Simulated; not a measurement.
## Ionisation potential and electron affinity of Ge7H (hydrogen-terminated (111) film, 14 layers)

Wanted: ionisation potential and electron affinity of Ge7H (hydrogen-terminated (111) film, 14 layers) from density functionals and G0W0.

Method: density functionals and G0W0, plane waves, PAW, Coulomb interaction cut off across the vacuum.

## (1) The structure

The cell holds 16 atoms: 14 Ge and 2 H. Its edges and angles: a = 4.001 Å, b = 4.001 Å, c = 70.100 Å, α = 90.0°, β = 90.0°, γ = 120.0°. It derives from Ge. Vacuum lies along c.

Coordinates:

```cif
data_structure
_symmetry_space_group_name_H-M 'P 1'
_symmetry_Int_Tables_number 1
_cell_length_a 4.0008
_cell_length_b 4.0008
_cell_length_c 70.1000
_cell_angle_alpha 90.000
_cell_angle_beta 90.000
_cell_angle_gamma 120.000
_cell_volume 971.73
loop_
_atom_site_label
_atom_site_type_symbol
_atom_site_fract_x
_atom_site_fract_y
_atom_site_fract_z
_atom_site_occupancy
Ge1 Ge 0.33333 0.66667 0.35480 1
Ge2 Ge 0.00000 0.00000 0.36596 1
Ge3 Ge 0.00000 0.00000 0.40083 1
Ge4 Ge 0.66667 0.33333 0.41250 1
Ge5 Ge 0.66667 0.33333 0.44749 1
Ge6 Ge 0.33333 0.66667 0.45916 1
Ge7 Ge 0.33333 0.66667 0.49416 1
Ge8 Ge 0.00000 0.00000 0.50584 1
Ge9 Ge 0.00000 0.00000 0.54084 1
Ge10 Ge 0.66667 0.33333 0.55251 1
Ge11 Ge 0.66667 0.33333 0.58750 1
Ge12 Ge 0.33333 0.66667 0.59917 1
Ge13 Ge 0.33333 0.66667 0.63404 1
Ge14 Ge 0.00000 0.00000 0.64520 1
H15 H 0.33333 0.66667 0.33265 1
H16 H 0.00000 0.00000 0.66735 1
```

The structure was relaxed with PBEsol (ions only). The runs that relaxed it are not among those shown. The Coulomb interaction is cut off across the vacuum.

## (2) PBEsol, 6×6×1 mesh

The cheap functional maps the bands first; the places of the edges decide which points the dearer methods must see.

This step: DFT, PBEsol, plane waves, PAW; PAW set soft_1.

Contents of input.yaml:

```yaml
crystal:
  lattice:
    - [4.000810168, 0.0, 0.0]
    - [-2.000405084, 3.4648032412, 0.0]
    - [0.0, 0.0, 70.1]
  atoms:
    - { symbol: Ge, position: [0.3333333333, 0.6666666667, 0.3548034974] }
    - { symbol: Ge, position: [0.0, 0.0, 0.3659580372] }
    - { symbol: Ge, position: [0.0, 0.0, 0.4008319631] }
    - { symbol: Ge, position: [0.6666666667, 0.3333333333, 0.4125004126] }
    - { symbol: Ge, position: [0.6666666667, 0.3333333333, 0.4474867353] }
    - { symbol: Ge, position: [0.3333333333, 0.6666666667, 0.4591571003] }
    - { symbol: Ge, position: [0.3333333333, 0.6666666667, 0.4941634775] }
    - { symbol: Ge, position: [0.0, 0.0, 0.5058365225] }
    - { symbol: Ge, position: [0.0, 0.0, 0.5408428997] }
    - { symbol: Ge, position: [0.6666666667, 0.3333333333, 0.5525132647] }
    - { symbol: Ge, position: [0.6666666667, 0.3333333333, 0.5874995874] }
    - { symbol: Ge, position: [0.3333333333, 0.6666666667, 0.5991680369] }
    - { symbol: Ge, position: [0.3333333333, 0.6666666667, 0.6340419628] }
    - { symbol: Ge, position: [0.0, 0.0, 0.6451965026] }
    - { symbol: H, position: [0.3333333333, 0.6666666667, 0.3326506623] }
    - { symbol: H, position: [0.0, 0.0, 0.6673493377] }
  periodic: [true, true, false]
kpoints:
  mp_grid: { grid: [6, 6, 1] }
  band_path:
    path:
      - [0, 0, 0]
      - [0.5, 0, 0]
      - [0.3333333333333, 0.3333333333333, 0]
      - [0, 0, 0]
    npoints: 10
hamiltonian:
  xc: pbesol
  pseudopotentials: { kind: paw, paw: { folder: soft_1 }, xc_functional: pbe }
scf:
  occupations: { method: fermi_dirac, width: 0.02 }
  n_extra_bands: 9
output:
  eigenvalues: true
  forces: true
  stress: true
  write_density: true
  write_potential: true
  elf: true
  volumetric_format: npy
```

On the command line:

```sh
$ dft run input.yaml --threads 3 --pin off --max-ram 92160MiB --backend cuda --events-out ev --progress --plain --runs-dir out --devices 1 --max-vram 13GiB
```

Numbers of over 12 decimals in the logs are rounded to 6 here.

The log of the run:

```text
scf.n_extra_bands = 9 over 99 filled bands (N_el = 198.0): the run solves 108 bands
GPUs: using 1 of 1 available (devices: 1).
Engine: dft, x86_64-unknown-linux-gnu
Pseudopotentials: kind: paw
Pseudopotential: Ge, paw, valence charge 14, recommended cutoff 420 eV (normal), soft_1/Ge.paw
Pseudopotential: H, paw, valence charge 1, recommended cutoff 420 eV (normal), soft_1/H.paw
Functional definition: PBEsol
  exchange = pbesol_x
  correlation = pbesol_c
device memory: the entry about to start is reckoned to put 7.9 GiB on a device that reports 57.4 GiB free (of which the cap on the GPU budget leaves the run 13.0 GiB)
GPU FFT provider: cuFFT
GPU libraries: cuBLAS 13.8.2, cuFFT 12.4.0, cuSOLVER 12.3.4
Crystal: 16 atoms, lattice volume = 971.728 Å³
Basis set: ecut = 420 eV, 19147 PW (Γ), exchange–correlation on 54×54×960 points (8 copies of the dense FFT grid, shifted against one another)
Bands: 108, of which v1, the nominal top of the filled ones, is band 99 counted from 1 (98 counted from 0)
Symmetry: 12 space group operations
Space group: P-3m1 (ITA 164), of the structure as read, at distance tolerance 9.9e-5 Å
k-points: 7 of 36
Non-local potential: Ge, projectors of the file, l = 0: 2, l = 1: 2, l = 2: 3, l = 3: 1
Non-local potential: H, projectors of the file, l = 0: 2, l = 1: 1
PAW form: soft (Blöchl's): semilocal exchange-correlation on the pseudo side does not see the compensation charge
PAW frozen core: Ge, regenerated for the run's functional, and the local potential with it (the file was generated under x = pbe(κ = 0.804, μ = 0.219515), c = pbe(β = 0.066725))
PAW one-centre angular grid: Ge, 590 points (default); XC on 64 Gauss nodes
PAW one-centre angular grid: H, 110 points (default); XC on 64 Gauss nodes
Initial density: superposition of atomic densities (neutral atoms: chi_scale 0, normalization atom)
Initial wavefunctions: pseudopotential atomic-orbital guess
GPU buffer pool allocated for 349920 grid points (all kernels)
GPU transforms: local potential and band sums: pruned to the plane-wave sphere, on 27×27×480
Functional: x = pbesol(κ = 0.804, μ = 0.123457), c = pbesol(β = 0.046)
iter 1 solved again at ethr=2.28e-3 eV; its pass at ethr=3.10e-3 eV (dr2=4.52e0 eV) is discarded
SCF iter   1: F=—  HF=-59580.562036 eV  |F-HF|=—  |Δ(HF+E_count)|=         —  Δρ=2.37e-2  dr2=4.46e0  ethr=2.28e-3  ⟨swp⟩=1.4  Hψ=4363  notcnv=0
preconditioner: auto → Resta (q_TF=auto, 2.093 Å⁻¹)  ε∞=1.6  [insulator: Δε(μ)=0.318 eV  Ē_g=20.944 eV  σ=0.020 eV  W_gap=1.00  n_scr=184 (ndim 8)  ℏωp=16.8 eV  f_vac=0.644  D(μ)=0.00/eV (n_scr^D=0)  ε∞_Penn≈1.6  vacuum switching on, ρ_ref=3.2e-2 e/Å³]
SCF iter   2: F=—  HF=-59579.806562 eV  |F-HF|=—  |Δ(HF+E_count)|=   7.55e-1  Δρ=1.17e-2  dr2=1.11e0  ethr=2.25e-3  ⟨swp⟩=2.6  Hψ=1004  notcnv=0
SCF iter   3: F=—  HF=-59580.015160 eV  |F-HF|=—  |Δ(HF+E_count)|=   2.09e-1  Δρ=3.83e-3  dr2=5.91e0  ethr=5.59e-4  ⟨swp⟩=4.3  Hψ=1761  notcnv=0  defer=16  recentre
SCF iter   4: F=—  HF=-59579.612762 eV  |F-HF|=—  |Δ(HF+E_count)|=   4.02e-1  Δρ=1.53e-3  dr2=1.11e-1  ethr=5.59e-4  ⟨swp⟩=3.6  Hψ=1244  notcnv=0  defer=17
SCF iter   5: F=—  HF=-59579.605321 eV  |F-HF|=—  |Δ(HF+E_count)|=   7.44e-3  Δρ=9.31e-4  dr2=1.01e-2  ethr=5.62e-5  ⟨swp⟩=3.6  Hψ=1155  notcnv=0  defer=19
SCF iter   6: F=—  HF=-59579.605764 eV  |F-HF|=—  |Δ(HF+E_count)|=   4.43e-4  Δρ=4.02e-4  dr2=1.22e-3  ethr=5.10e-6  ⟨swp⟩=2.9  Hψ=1042  notcnv=0  defer=19
SCF iter   7: F=—  HF=-59579.606133 eV  |F-HF|=—  |Δ(HF+E_count)|=   3.70e-4  Δρ=1.23e-4  dr2=3.33e-4  ethr=6.17e-7  ⟨swp⟩=3.0  Hψ=1193  notcnv=0  defer=19
SCF iter   8: F=—  HF=-59579.605944 eV  |F-HF|=—  |Δ(HF+E_count)|=   1.90e-4  Δρ=3.49e-5  dr2=3.49e-5  ethr=1.68e-7  ⟨swp⟩=2.9  Hψ=1298  notcnv=0  defer=19
SCF iter   9: F=—  HF=-59579.606272 eV  |F-HF|=—  |Δ(HF+E_count)|=   3.29e-4  Δρ=1.43e-5  dr2=1.41e-6  ethr=1.76e-8  ⟨swp⟩=2.4  Hψ=978  notcnv=0  defer=19
SCF iter  10: F=—  HF=-59579.606274 eV  |F-HF|=—  |Δ(HF+E_count)|=   1.45e-6  Δρ=2.19e-6  dr2=3.60e-7  ethr=7.13e-10  ⟨swp⟩=3.6  Hψ=1519  notcnv=0  defer=19
SCF iter  11: F=-59579.606274 eV  HF=-59579.606274 eV  |F-HF|=2.42e-8  |Δ(HF+E_count)|=   1.67e-8  Δρ=7.33e-7  dr2=2.83e-8  ethr=5.05e-11  ⟨swp⟩=21.6  Hψ=7360  notcnv=0
SCF 1 converged in 11 iterations: F = -59579.606274 eV  dr2 = 2.83e-8
  Residual-converged pass: ⟨swp⟩=1.1  Hψ=785  notcnv=0  max |occ|·‖R‖ = 7.1e-9 eV (tolerance 1.0e-8 eV)  dr2=2.83e-8  dr2_onsite=1.01e-8  max |Δocc| = 1.2e-14
[...]
device memory: the entry about to start is reckoned to put 6.2 GiB on a device that reports 64.3 GiB free (of which the cap on the GPU budget leaves the run 13.0 GiB)
NSCF: frozen V_eff on 31 k-points
WARN: The output density's exchange-correlation potential varies sharply where the density is thin. Do not read a vacuum level from v_tot or v_xc, or from such a field of the output density. On a cell that repeats whose density bears no net charge and no dipole along the vacuum's axis use v_es (v_loc + v_h of the components); under efield.dipole_correction with no amplitude use v_es + v_field, which holds any externa [...]
SCF converged after 11 iterations
Free energy (F): -59579.606274 eV
Harris-Foulkes:  -59579.606274 eV  (|F-HF|=2.42e-8)
Internal energy: -59579.606204 eV  (E = F + TS)
E sigma→0 (E₀):  -59579.606239 eV
Entropy (-TS):   -0.000070 eV (-0.004 meV/atom)
Fermi energy:    -4.107754 eV
--- Per-component energies (eV) ---
  E_band       = -4605.958191
  E_kinetic    = 1326.197921
  E_local      = -2558379.360606  (includes V_loc(G=0)·N_el)
  E_nonlocal   = 3076.810618
  E_hartree    = 1277198.419749
  E_xc         = -1011.280255
  E_vxc        = -933.156821  (∫ρ·V_xc dr)
  E_paw        = -27619.452602  (= ΣΔE_a)
  E_vpaw       = -4093.479121  (= ΣTr[D̂ρ^β])
  E_aug_tail   = -0.001516  (compensation charges beyond the density's cutoff)
  E_ewald      = 1245816.209358
  E_core_change = 12.851129  (= ΣΔE_core)
  E_smearing   = -0.000070  (= −TS)
  E_closure    = 0.000000  (closes the sum)
  Σ components = -59579.606274   (vs F -59579.606274, Δ=0.00e0)
--- Forces (eV/Å), atoms counted from 1 ---
  atom   1  Ge     0.00000000     0.00000000     0.00241252
  atom   2  Ge     0.00000000    -0.00000000     0.00379204
  atom   3  Ge     0.00000000     0.00000000    -0.00169350
  atom   4  Ge     0.00000000    -0.00000000    -0.00082610
  atom   5  Ge     0.00000000     0.00000000     0.00163764
  atom   6  Ge     0.00000000    -0.00000000    -0.00452727
  atom   7  Ge     0.00000000     0.00000000     0.00466061
  atom   8  Ge     0.00000000    -0.00000000    -0.00466061
  atom   9  Ge    -0.00000000     0.00000000     0.00452727
  atom  10  Ge     0.00000000    -0.00000000    -0.00163764
  atom  11  Ge     0.00000000     0.00000000     0.00082610
  atom  12  Ge     0.00000000    -0.00000000     0.00169350
  atom  13  Ge    -0.00000000     0.00000000    -0.00379204
  atom  14  Ge     0.00000000    -0.00000000    -0.00241252
  atom  15  H      0.00000000    -0.00000000    -0.00451834
  atom  16  H      0.00000000     0.00000000     0.00451834
  max |Σ_I F_I| component: 4.48e-18 eV/Å
--- 2D stress c σ (N/m, compression-positive) ---
        1.191164       0.000000       0.000000
        0.000000       1.191164       0.000000
        0.000000       0.000000       0.000000
  P = ½ c Tr σ = 1.1912 N/m
--- Band table (eV; the first three rows and the last of 7) ---
  k-point 0: bands = [... 95 lower, -4.4409, -4.4409, -4.2289, -4.2289, -4.0003, -3.9099, -3.8151, -3.7305, ... 5 higher]
  k-point 1: bands = [... 95 lower, -5.1988, -4.9459, -4.8926, -4.6670, -2.9731, -2.5806, -2.5671, -2.4940, ... 5 higher]
  k-point 2: bands = [... 95 lower, -5.9166, -5.6097, -5.5969, -5.3636, -3.4987, -3.4202, -3.1800, -2.9913, ... 5 higher]
  k-point 6: bands = [... 95 lower, -6.8828, -6.6078, -6.6078, -6.6009, -2.5471, -2.5124, -2.5124, -1.8926, ... 5 higher]
```

It took 13 s on 1 × NVIDIA H100 80GB HBM3 (shared by 6 runs) with 3 threads of AMD EPYC 7R13 (Zen 3), shared host; peak memory 1.4 GiB; 12 s of CPU time.

Numbers from this step:

```yaml
filled_bands: 99
gap: 0.2285 eV
valence_top_at: Γ
conduction_bottom_at: Γ
least_direct_gap: 0.2285 eV
cell_height: 70.1 Å
thickness_between_outer_atoms: 23.46 Å
ionisation_potential_top_face: 4.229 eV
electron_affinity_top_face: 4.000 eV
```

The gap is direct, at Γ.

The planar mean of the electrostatic potential energy by height above the sheet's middle:

```csv
height above the sheet's middle (Å),planar mean of the electrostatic potential energy (eV)
-15,1.8e-4
-14,-0.00274
-13,-0.0660
-12,-1.41
-11,-3.93
-10,-11.6
-9,-7.56
-8,-2.76
-7,-9.83
-6,-9.28
-5,-2.38
-4,-8.03
-3,-11.1
-2,-3.72
-1,-5.98
0,-12.2
1,-5.98
2,-3.72
3,-11.1
4,-8.03
5,-2.38
6,-9.28
7,-9.83
8,-2.76
9,-7.56
10,-11.6
11,-3.93
12,-1.41
13,-0.0660
14,-0.00274
15,1.8e-4
```

## (3) HSE06, 6×6×1 mesh

The screened hybrid is the usual rung above semilocal functionals: a quarter of exact exchange, cut off beyond a few ångström.

This step: DFT, HSE06, plane waves, PAW; PAW set soft_1.

input.yaml: that of step 2 with these lines changed.

```diff
@@ -26,13 +26,9 @@
   band_path:
-    path:
-      - [0, 0, 0]
-      - [0.5, 0, 0]
-      - [0.3333333333333, 0.3333333333333, 0]
-      - [0, 0, 0]
-    npoints: 10
+    path: [[0.0, 0.0, 0.0], [0.5, 0.0, 0.0], [0.3333333333, 0.3333333333, 0.0]]
+    npoints: 1
 hamiltonian:
-  xc: pbesol
-  pseudopotentials: { kind: paw, paw: { folder: soft_1 }, xc_functional: pbe }
+  xc: hse06
+  pseudopotentials: { kind: paw, paw: { folder: soft_1 } }
 scf:
-  occupations: { method: fermi_dirac, width: 0.02 }
+  occupations: { method: fixed }
   n_extra_bands: 9
@@ -40,7 +36 @@
   eigenvalues: true
-  forces: true
-  stress: true
-  write_density: true
-  write_potential: true
-  elf: true
-  volumetric_format: npy
```

The log of the run:

```text
[...]
GPUs: using 1 of 1 available (devices: 1).
[...]
davidson cushion auto → on  (no smearing: the cushion is to keep the highest requested band from converging to the state above it; pin scf.eigensolver.cushion to override)
[...]
GPU FFT provider: cuFFT
GPU libraries: cuBLAS 13.8.2, cuFFT 12.4.0, cuSOLVER 12.3.4
Crystal: 16 atoms, lattice volume = 971.728 Å³
Basis set: ecut = 420 eV, 19147 PW (Γ)
Bands: 108, of which v1, the nominal top of the filled ones, is band 99 counted from 1 (98 counted from 0)
Symmetry: 12 space group operations
[...]
k-points: 7 of 36
[...]
GPU buffer pool allocated for 349920 grid points (all kernels)
[...]
SCF iter  11: F=-60160.809151 eV  HF=-60160.809156 eV  |F-HF|=4.47e-6  |Δ(HF+E_count)|=   2.63e-6  Δρ=9.08e-6  dr2=4.69e-6  ethr=2.61e-8  ⟨swp⟩=3.6  Hψ=1741  notcnv=0
SCF 1 stopped early in 11 iterations: F = -60160.809151 eV  dr2 = 4.69e-6
[...]
NSCF: frozen V_eff on 3 k-points
hybrid SCF converged: 2 outer / 12 inner (+11 warm-up), last move |dexx| = 1.18e-5 eV, tail = 3.74e-7 eV
Stability not checked: this state was not tested for a lower state beside it, because the functional holds exact exchange (a hybrid, or Hartree-Fock), whose exchange loop this test does not read (fock_operator; see scf.lower_state_search)
Free energy (F): -60173.392608 eV
Frozen-core exchange: fock
[...]
Internal energy: -60173.392608 eV  (E = F + TS)
E sigma→0 (E₀):  -60173.392608 eV
Fermi energy:    -4.573657 eV
[...]
--- Band table (eV; the first three rows and the last of 7) ---
  k-point 0: bands = [... 95 lower, -4.7962, -4.7962, -4.5737, -4.5737, -3.6478, -3.5532, -3.3978, -3.2966, ... 5 higher]
  k-point 1: bands = [... 95 lower, -5.6089, -5.3111, -5.2794, -5.0391, -2.5724, -2.2823, -2.2178, -2.1573, ... 5 higher]
  k-point 2: bands = [... 95 lower, -6.3948, -6.0483, -6.0326, -5.7973, -3.1856, -3.1242, -2.9042, -2.6867, ... 5 higher]
  k-point 6: bands = [... 95 lower, -7.4270, -7.1431, -7.1431, -7.1332, -2.2107, -2.1774, -2.1774, -1.5086, ... 5 higher]
  the weakly bound empty levels are not read free of the cell's end (exact_exchange)
```

Elapsed: 3.2 min, on 1 × NVIDIA H100 80GB HBM3 (shared by 6 runs) with 3 threads; peak memory 3.7 GiB; 5 min of CPU time.

Numbers from this step:

```yaml
gap: 0.9259 eV
valence_top_at: Γ
conduction_bottom_at: Γ
least_direct_gap: 0.9259 eV
cell_height: 70.1 Å
thickness_between_outer_atoms: 23.46 Å
ionisation_potential_top_face: 4.574 eV
electron_affinity_top_face: 3.648 eV
exact_exchange_fraction: 0.25
```

The gap stands +0.70 eV against PBEsol.

(Continued in part 2 of 2.)

[Paths, hosts, dates, memory and timing lines, banners, echoed tables and standing remarks are left out of the program output.]

[Logs are printed without paths, hosts, clocks, repeated set-up lines and the standing remarks that a program may print on its own settings, such as how far it seeks lower states.]

[Runs of the session that timed out or met a known fault of the program may be left out.]

[Cells called generated may have been cut or substituted from an entry of the Crystallography Open Database or the Materials Project.]

[Hosts, paths, dates, database ids (printed as entryN), source tags and the programs' standing remarks are cut or masked in the printed files.]
